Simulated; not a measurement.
## Simulated STM of Ir(110)-(2x1)-Se, longbridge site

Aim: Tersoff-Hamann images and vacuum spectra of Ir(110)-(2x1)-Se, longbridge site.

Main program and level: unnamed code; plane-wave DFT, PBE, built-in PAW, in the first sound run; inputs show where later runs differ.

Report form: the programs' logs are mostly left out.

### 1. The starting structure

The cell holds 11 atoms: 10 Ir and 1 Se. Cell: a = 3.840 Å, b = 5.431 Å, c = 24.274 Å, α = 90.0°, β = 90.0°, γ = 90.0°. Vacuum lies along c.

### 2. Relaxing the slab

The structure is relaxed first, because levels and dipoles at a surface follow the positions of the outer atoms.

Input file input.yaml:

```yaml
crystal:
  lattice:
    - [3.84, 0.0, 0.0]
    - [0.0, 5.4305800795, 0.0]
    - [0.0, 0.0, 24.2739964731]
  atoms:
    - { symbol: Ir, position: [0.0, 0.0, 0.3501689559] }
    - { symbol: Ir, position: [0.0, 0.5, 0.3501689559] }
    - { symbol: Ir, position: [0.5, 0.25, 0.4060989722] }
    - { symbol: Ir, position: [0.5, 0.75, 0.4060989722] }
    - { symbol: Ir, position: [0.0, 0.0, 0.4620289886] }
    - { symbol: Ir, position: [0.0, 0.5, 0.4620289886] }
    - { symbol: Ir, position: [0.5, 0.25, 0.517959005] }
    - { symbol: Ir, position: [0.5, 0.75, 0.517959005] }
    - { symbol: Ir, position: [0.0, 0.0, 0.5738890213] }
    - { symbol: Ir, position: [0.0, 0.5, 0.5738890213] }
    - { symbol: Se, position: [0.5, 0.0, 0.6498310441] }
kpoints:
  mp_grid: { grid: [7, 5, 1] }
hamiltonian:
  xc: pbe
scf:
  occupations: { method: fermi_dirac, width: 0.1 }
  convergence: { dr2_threshold: 1.0e-08 }
efield:
  axis: 3
  dipole_correction: true
  ramp_position: 0.97
  ramp_width: 0.06
relax:
  f_tol: 0.015
  max_steps: 90
  constraints: [{ sites: [0, 1, 2, 3] }]
output:
  write_potential: true
  write_density: true
  volumetric_format: npy
```

On the command line:

```sh
$ dft run input.yaml --threads 4 --pin off --max-ram 6144MiB --backend cpu --events-out ev --progress --plain --runs-dir out
```

Run time: 70 s. Hardware: 4 threads of Intel Xeon Platinum 8488C (Sapphire Rapids), shared host; peak memory 1.6 GiB.

Step by step:

```
step  energy less that of the first step (eV)  largest force component (eV/Å)
   1                                   0.0000                          1.8194
   2                                  -0.3735                          0.8497
   3                                  -0.4145                          0.2296
   4                                  -0.4157                          0.1825
   5                                  -0.4178                          0.0211
   6                                  -0.4179                          0.0043
```

The run keeps the 4 symmetry operations that it works with, so distortions that break them were not tested.

The atoms that moved most (Å):

| atom | dx | dy | dz | length |
| --- | --- | --- | --- | --- |
| Se11 | 0.000 | 0.000 | -0.247 | 0.247 |
| Ir10 | 0.000 | 0.000 | -0.116 | 0.116 |
| Ir9 | 0.000 | 0.000 | 0.048 | 0.048 |
| Ir7 | 0.000 | 0.002 | 0.040 | 0.040 |
| Ir8 | 0.000 | -0.002 | 0.040 | 0.040 |
| Ir6 | 0.000 | 0.000 | -0.037 | 0.037 |
| Ir5 | 0.000 | 0.000 | -0.016 | 0.016 |

This step gave:

```
energy at zero smearing        : -124816.0866 eV
work function, upper face      : 4.943 eV
work function, lower face      : 5.013 eV
dipole along the normal        : 0.008057 e·Å
step between the vacuum levels : -0.06992 eV
```

The relaxation took 6 steps and lowered the energy by 0.42 eV; the largest force on the free atoms ends at 0.0043 eV/Å.

The work function of the upper face is 4.94 eV.

### 3. Images and spectra

This step: plane-wave DFT, PBE, built-in PAW; Tersoff-Hamann images.

In the Tersoff-Hamann model the current follows the density of the states between the Fermi level and the bias, at the tip's place. That density is a faint tail, so the mesh is dense, empty bands are added and converged tightly, and narrow windows give the spectrum.

Input file input.yaml:

```yaml
crystal:
  lattice:
    - [3.84, 0.0, 0.0]
    - [0.0, 5.4305800795, 0.0]
    - [0.0, 0.0, 24.2739964731]
  atoms:
    - { symbol: Ir, position: [0.0, 0.0, 0.3501689559] }
    - { symbol: Ir, position: [0.0, 0.5, 0.3501689559] }
    - { symbol: Ir, position: [0.5, 0.25, 0.4060989722] }
    - { symbol: Ir, position: [0.5, 0.75, 0.4060989722] }
    - { symbol: Ir, position: [0.0, 0.0, 0.4613690514] }
    - { symbol: Ir, position: [0.0, 0.5, 0.4605243604] }
    - { symbol: Ir, position: [0.5, 0.2504596088, 0.5195908585] }
    - { symbol: Ir, position: [0.5, 0.7495403912, 0.5195908585] }
    - { symbol: Ir, position: [0.0, 0.0, 0.5758679001] }
    - { symbol: Ir, position: [0.0, 0.5, 0.5691236841] }
    - { symbol: Se, position: [0.5, 0.0, 0.639652822] }
kpoints:
  mp_grid: { grid: [16, 12, 1] }
hamiltonian:
  xc: pbe
scf:
  occupations: { method: fermi_dirac, width: 0.05 }
  convergence: { dr2_threshold: 1.0e-09 }
  n_extra_bands: 23
efield:
  axis: 3
  dipole_correction: true
  ramp_position: 0.97
  ramp_width: 0.06
output:
  band_densities:
    - { e_range: [-0.1, 0] }
    - { e_range: [-0.5, 0] }
    - { e_range: [-1.0, 0] }
    - { e_range: [0, 0.1] }
    - { e_range: [0, 0.5] }
    - { e_range: [0, 1.0] }
    - { e_range: [-2.0, -1.8] }
    - { e_range: [-1.8, -1.6] }
    - { e_range: [-1.6, -1.4] }
    - { e_range: [-1.4, -1.2] }
    - { e_range: [-1.2, -1.0] }
    - { e_range: [-1.0, -0.8] }
    - { e_range: [-0.8, -0.6] }
    - { e_range: [-0.6, -0.4] }
    - { e_range: [-0.4, -0.2] }
    - { e_range: [-0.2, 0.0] }
    - { e_range: [0.0, 0.2] }
    - { e_range: [0.2, 0.4] }
    - { e_range: [0.4, 0.6] }
    - { e_range: [0.6, 0.8] }
    - { e_range: [0.8, 1.0] }
    - { e_range: [1.0, 1.2] }
    - { e_range: [1.2, 1.4] }
    - { e_range: [1.4, 1.6] }
    - { e_range: [1.6, 1.8] }
    - { e_range: [1.8, 2.0] }
  band_residual_tolerance: 0.0001
  dos: { projected: true, e_range: [-5, 4] }
  write_potential: true
  write_density: true
  volumetric_format: npy
```

Run time: 1.9 min. Hardware: 4 threads; peak memory 4 GiB; 7.6 min of CPU time.

Numbers from this step:

```yaml
energy_at_zero_smearing: -124816.0508 eV
work_function_upper_face: 4.950 eV
work_function_lower_face: 5.031 eV
dipole_along_the_normal: 0.009306 e·Å
decay_constant_at_minus_0p1_v: 1.205 Å⁻¹
decay_constant_at_minus_0p5_v: 1.236 Å⁻¹
decay_constant_at_minus_1_v: 1.253 Å⁻¹
decay_constant_at_plus_0p1_v: 1.231 Å⁻¹
decay_constant_at_plus_0p5_v: 1.215 Å⁻¹
decay_constant_at_plus_1_v: 1.154 Å⁻¹
step_between_the_vacuum_levels: -0.08075 eV
```

Tip height over the top atom over a1 and a2. Constant current at the density 2.918e-07 e/Å^3, sample bias +0.5 V.

Ten even steps from '0' (4.79 Å) to '9' (5.15 Å):
```
777778889999999999998887777
667777888899999999888877776
666667778888888888887776666
555566667777777777776666555
444445556666666666665554444
333334444555555555544443333
222222333344444444333322222
011111222223333332222211111
000000111122222222111100000
000000011111222211111000000
000000111122222222111100000
011111222223333332222211111
222222333344444444333322222
333334444555555555544443333
444445556666666666665554444
555566667777777777776666555
666667778888888888887776666
667777888899999999888877776
777778889999999999998887777
777788889999999999998888777
```
Columns: a1 from 0 to 0.963; rows upwards: a2 from 0 to 0.95.

Tip height over the top atom over a1 and a2. Constant current at the density 7.389e-07 e/Å^3, sample bias +1 V.

Ten even steps from '_' (4.80 Å) to '@' (5.15 Å):
```
####%%%%%%%%%%@@@@@@@@@@@@@@@@@@@@@@@@@@@@%%%%%%%%%%##
##########%%%%%%%%@@@@@@@@@@@@@@@@@@@@%%%%%%%%########
******##########%%%%%%%%%%%%%%%%%%%%%%%%##########****
++++************########################************++
======++++++++++************************++++++++++====
----------==========++++++++++++++++==========--------
::::::::::::::----------------------------::::::::::::
................::::::::::::::::::::::::..............
______________............................____________
__________________....................________________
______________............................____________
................::::::::::::::::::::::::..............
::::::::::::::----------------------------::::::::::::
----------==========++++++++++++++++==========--------
======++++++++++************************++++++++++====
++++************########################************++
******##########%%%%%%%%%%%%%%%%%%%%%%%%##########****
##########%%%%%%%%@@@@@@@@@@@@@@@@@@@@%%%%%%%%########
####%%%%%%%%%%@@@@@@@@@@@@@@@@@@@@@@@@@@@@%%%%%%%%%%##
%%%%%%%%%%%%%%@@@@@@@@@@@@@@@@@@@@@@@@@@@@%%%%%%%%%%%%
```
Columns: a1 from 0 to 0.963; rows upwards: a2 from 0 to 0.95.

Tip height over the top atom over a1 and a2. Constant current at the density 3.684e-05 e/Å^3, sample bias -0.5 V.

Ten even steps from '_' (2.23 Å) to '@' (3.30 Å):
```
********####%%%%@@@@@@@@@@@@@@@@@@@@@@@@%%%%####******
++++****####%%%%%%@@@@@@@@@@@@@@@@@@@@%%%%%%####****++
++++++****####%%%%%%@@@@@@@@@@@@@@@@%%%%%%####****++++
====++++****####%%%%%%@@@@@@@@@@@@%%%%%%####****++++==
======++++****####%%%%%%%%%%%%%%%%%%%%####****++++====
------====++******####################******++====----
::::::----==++++********########********++++==----::::
......::::--====++++++++********++++++++====--::::....
______....::----======++++++++++++======----::....____
______....::::----====================----::::....____
______....::----======++++++++++++======----::....____
......::::--====++++++++********++++++++====--::::....
::::::----==++++********########********++++==----::::
------====++******####################******++====----
======++++****####%%%%%%%%%%%%%%%%%%%%####****++++====
====++++****####%%%%%%@@@@@@@@@@@@%%%%%%####****++++==
++++++****####%%%%%%@@@@@@@@@@@@@@@@%%%%%%####****++++
++++****####%%%%%%@@@@@@@@@@@@@@@@@@@@%%%%%%####****++
********####%%%%@@@@@@@@@@@@@@@@@@@@@@@@%%%%####******
********####%%%%@@@@@@@@@@@@@@@@@@@@@@@@%%%%####******
```
Columns: a1 from 0 to 0.963; rows upwards: a2 from 0 to 0.95.

Tip height over the top atom over a1 and a2. Constant current at the density 6.282e-05 e/Å^3, sample bias -1 V.

Values in Å, 12 rows by 16 columns, each cell a mean:
```
2.92 2.96 3.03 3.11 3.18 3.24 3.29 3.31 3.31 3.30 3.27 3.22 3.16 3.07 3.00 2.93
2.84 2.88 2.96 3.05 3.13 3.19 3.23 3.26 3.26 3.25 3.21 3.17 3.10 3.01 2.93 2.86
2.72 2.77 2.85 2.95 3.03 3.09 3.14 3.16 3.17 3.15 3.12 3.07 3.00 2.90 2.81 2.74
2.52 2.57 2.66 2.77 2.86 2.92 2.97 3.00 3.01 2.99 2.96 2.90 2.82 2.72 2.63 2.54
2.33 2.38 2.48 2.59 2.68 2.75 2.80 2.83 2.83 2.82 2.78 2.72 2.64 2.54 2.44 2.36
2.22 2.27 2.35 2.46 2.55 2.62 2.67 2.70 2.71 2.69 2.65 2.59 2.51 2.41 2.32 2.24
2.27 2.32 2.41 2.52 2.61 2.68 2.74 2.77 2.77 2.76 2.72 2.66 2.58 2.47 2.38 2.30
2.45 2.50 2.59 2.70 2.79 2.86 2.91 2.94 2.94 2.93 2.89 2.83 2.76 2.65 2.55 2.47
2.63 2.69 2.77 2.87 2.96 3.02 3.07 3.10 3.10 3.09 3.05 3.00 2.93 2.83 2.74 2.66
2.80 2.85 2.93 3.02 3.10 3.16 3.20 3.23 3.23 3.22 3.19 3.14 3.07 2.98 2.89 2.82
2.89 2.93 3.01 3.09 3.17 3.23 3.27 3.29 3.30 3.29 3.25 3.20 3.14 3.06 2.98 2.91
2.93 2.97 3.04 3.13 3.20 3.26 3.30 3.32 3.33 3.31 3.28 3.23 3.17 3.09 3.01 2.95
```
Columns: a1 from 0 to 0.963; rows upwards: a2 from 0 to 0.95.

Density over a1 and a2. Constant height 5 Å over the top atom, sample bias -1 V.

Ten even steps from '0' (2.41 × 1e-7 e/Å³) to '9' (6.47 × 1e-7 e/Å³):
```
566667778899999999887776666
555566777888999988877766555
444555666777888877766655544
334444555666677666655544443
223333444555555555544433332
122222233344444444333222222
111111222223333332222211111
000001111122222222111110000
000000011111111111111000000
000000001111111111110000000
000000011111111111111000000
000001111122222222111110000
111111222223333332222211111
122222233344444444333222222
223333444555555555544433332
334444555666677666655544443
444555666777888877766655544
555566777888999988877766555
566667778899999999887776666
666667788999999999988776666
```
Columns: a1 from 0 to 0.963; rows upwards: a2 from 0 to 0.95.

Local density of states 4 A over the top atom against energy, zero at the Fermi level; values in e/(Å³ eV):

```
energy (eV)  mean over the cell  over Se (atom 11)  over Ir (atom 9)
      -1.90              1.1e-6             3.7e-6            9.4e-7
      -1.70              2.3e-6             7.0e-6            2.2e-6
      -1.50              4.0e-6             1.1e-5            5.1e-6
      -1.30              3.3e-6             8.2e-6            3.6e-6
      -1.10              2.8e-6             6.2e-6            3.1e-6
      -0.90              4.8e-6             1.1e-5            6.1e-6
      -0.70              3.1e-6             6.3e-6            3.6e-6
      -0.50              4.4e-6             7.8e-6            4.4e-6
      -0.30              3.5e-6             5.9e-6            3.2e-6
      -0.10              9.7e-6             1.8e-5            1.1e-5
      -0.05              8.5e-6             1.4e-5            8.8e-6
       0.05              8.2e-6             1.4e-5            8.5e-6
       0.10              6.5e-6             9.6e-6            6.0e-6
       0.30              7.1e-6             1.4e-5            8.6e-6
       0.50              7.9e-6             1.2e-5            8.4e-6
       0.70              9.4e-6             1.5e-5            1.2e-5
       0.90              6.2e-6             1.1e-5            9.1e-6
       1.10              7.3e-6             1.4e-5            1.0e-5
       1.30              2.3e-5             4.3e-5            3.5e-5
       1.50              4.6e-5             8.4e-5            6.2e-5
       1.70              2.4e-5             4.6e-5            3.9e-5
       1.90              3.8e-5             7.1e-5            5.6e-5
```

States from 0 to 0.1 eV. Planar mean of the window's density against height over the top atom:

```csv
height over the top atom (Å),planar mean of the window's density (e/Å³)
1.50,3.9e-4
1.75,2.1e-4
2.00,1.1e-4
2.25,6.1e-5
2.50,3.3e-5
2.75,1.8e-5
3.00,9.6e-6
3.25,5.2e-6
3.50,2.8e-6
3.75,1.5e-6
4.00,8.2e-7
4.25,4.4e-7
4.50,2.4e-7
4.75,1.3e-7
5.00,7.0e-8
5.25,3.8e-8
5.50,2.1e-8
5.75,1.1e-8
6.00,6.0e-9
6.25,3.3e-9
6.50,1.8e-9
6.75,9.4e-10
7.00,5.0e-10
```

Projected DOS per atom over height of the atomic layer and energy from the Fermi level. Layers: Ir2 Ir2 Ir2 Ir2 Ir2 Se from below.

Ten even steps from '0' (0.07 states/eV) to '9' (2.02 states/eV), each cell a mean:
```
000000
000010
010010
000000
111111
111112
223332
566541
867672
964663
853554
744452
755462
845563
934362
643453
764662
978884
666664
565564
564563
574574
```
Columns: height of the atomic layer (Å) from 8.5 to 15.5 (not evenly spaced); rows upwards: energy from the Fermi level (eV) from -4.97 to 3.92.

Band density in the cb plane at fractional x = 0.500, with atoms of Ir and Se within 0.2 Å of it.

Values in units of 1e-2 Å⁻³, 8 rows by 16 columns, each cell a mean:
```
0.0 0.1 0.6 1.4 0.3 1.0 1.3 0.2 1.0 1.3 0.2 0.0 0.0 0.0 0.0 0.0
0.0 0.1 4.1 5.8 1.8 4.8 5.5 0.9 0.8 1.1 0.1 0.0 0.0 0.0 0.0 0.0
0.0 0.1 2.6 4.3 1.3 3.5 4.3 0.6 0.1 0.2 0.0 0.0 0.0 0.0 0.0 0.0
0.1 0.1 0.3 0.7 0.1 0.4 0.9 0.2 0.1 0.0 0.0 0.0 0.0 0.0 0.0 0.0
0.1 0.1 0.6 1.4 0.3 0.8 1.6 0.2 0.1 0.0 0.0 0.0 0.0 0.0 0.0 0.0
0.0 0.1 3.9 5.9 1.8 5.0 5.5 0.9 0.2 0.3 0.1 0.0 0.0 0.0 0.0 0.0
0.0 0.1 2.8 4.2 1.2 3.4 4.1 0.7 1.2 1.5 0.2 0.0 0.0 0.0 0.0 0.0
0.0 0.1 0.3 0.7 0.1 0.5 0.7 0.1 0.5 0.7 0.2 0.0 0.0 0.0 0.0 0.0
```
Columns run along c (16.0 Å, from fractional 0.28 to 0.94 of the cell), rows up along b (5.4 Å). Atoms in or near the plane, at fractional coordinates: Ir at (0.41, 0.25), Ir at (0.41, 0.75), Ir at (0.52, 0.25), Ir at (0.52, 0.75), Se at (0.64, 0.00).

Band density in the cb plane at fractional x = 0.500, with atoms of Ir and Se within 0.2 Å of it.

Ten even steps from '0' (-0.08 Å⁻³) to '9' (0.33 Å⁻³), each cell a mean:
```
22222222222222222222222323322222222222222222
22222223444222344332222455422222222222222222
22222236667522476674222344322222222222222222
22222248769522696784222222222222222222222222
22222235555322454653222222222222222222222222
22222222333222223322222222222222222222222222
22222222222222222222222222222222222222222222
22222222222222222222222222222222222222222222
22222223444322334532222222222222222222222222
22222236667522585664222222222222222222222222
22222248769522696794222233222222222222222222
22222235555322355453222354322222222222222222
22222222333222233322222444322222222222222222
22222222222222222222222201322222222222222222
```
Columns run along c (16.0 Å, from fractional 0.28 to 0.94 of the cell), rows up along b (5.4 Å). Atoms in or near the plane, at fractional coordinates: Ir at (0.41, 0.25), Ir at (0.41, 0.75), Ir at (0.52, 0.25), Ir at (0.52, 0.75), Se at (0.64, 0.00).

Band density in the cb plane at fractional x = 0.500, with atoms of Ir and Se within 0.2 Å of it.

Values in Å⁻³, 8 rows by 16 columns, each cell a mean:
```
0.01 0.01 0.05 0.10 0.02 0.08 0.07 0.02 0.08 0.10 0.02 0.00 0.00 0.00 0.00 0.00
0.00 0.01 0.19 0.33 0.09 0.30 0.32 0.05 0.06 0.08 0.01 0.00 0.00 0.00 0.00 0.00
0.00 0.01 0.15 0.28 0.07 0.22 0.26 0.04 0.01 0.01 0.00 0.00 0.00 0.00 0.00 0.00
0.00 0.01 0.02 0.06 0.01 0.03 0.05 0.01 0.01 0.00 0.00 0.00 0.00 0.00 0.00 0.00
0.00 0.01 0.04 0.11 0.02 0.06 0.10 0.02 0.01 0.00 0.00 0.00 0.00 0.00 0.00 0.00
0.00 0.01 0.19 0.33 0.09 0.30 0.32 0.05 0.02 0.02 0.00 0.00 0.00 0.00 0.00 0.00
0.00 0.01 0.15 0.28 0.07 0.22 0.25 0.04 0.08 0.10 0.01 0.00 0.00 0.00 0.00 0.00
0.01 0.01 0.03 0.06 0.01 0.04 0.04 0.01 0.04 0.06 0.02 0.00 0.00 0.00 0.00 0.00
```
Columns run along c (16.0 Å, from fractional 0.28 to 0.94 of the cell), rows up along b (5.4 Å). Atoms in or near the plane, at fractional coordinates: Ir at (0.41, 0.25), Ir at (0.41, 0.75), Ir at (0.52, 0.25), Ir at (0.52, 0.75), Se at (0.64, 0.00).

By hand: a state at energy E under a flat barrier decays with κ = 0.512 √(barrier in eV) Å⁻¹. For the window at +0.1 V the mean barrier is 4.95 − (+0.05) = 4.90 eV, so κ = 1.13 Å⁻¹ for states at the zone centre; the fit gives 1.23 Å⁻¹. It is larger, as for states with momentum along the surface, which decay faster.

Over the biases and setpoints the corrugation runs from 0.30 to 1.1 Å.

(Continued in part 2 of 2.)

[Logs are printed without paths, hosts, clocks, repeated set-up lines and the standing remarks that a program may print on its own settings, such as how far it seeks lower states.]

[Hosts, paths, dates, database ids (printed as entryN), source tags and the programs' standing remarks are cut or masked in the printed files.]
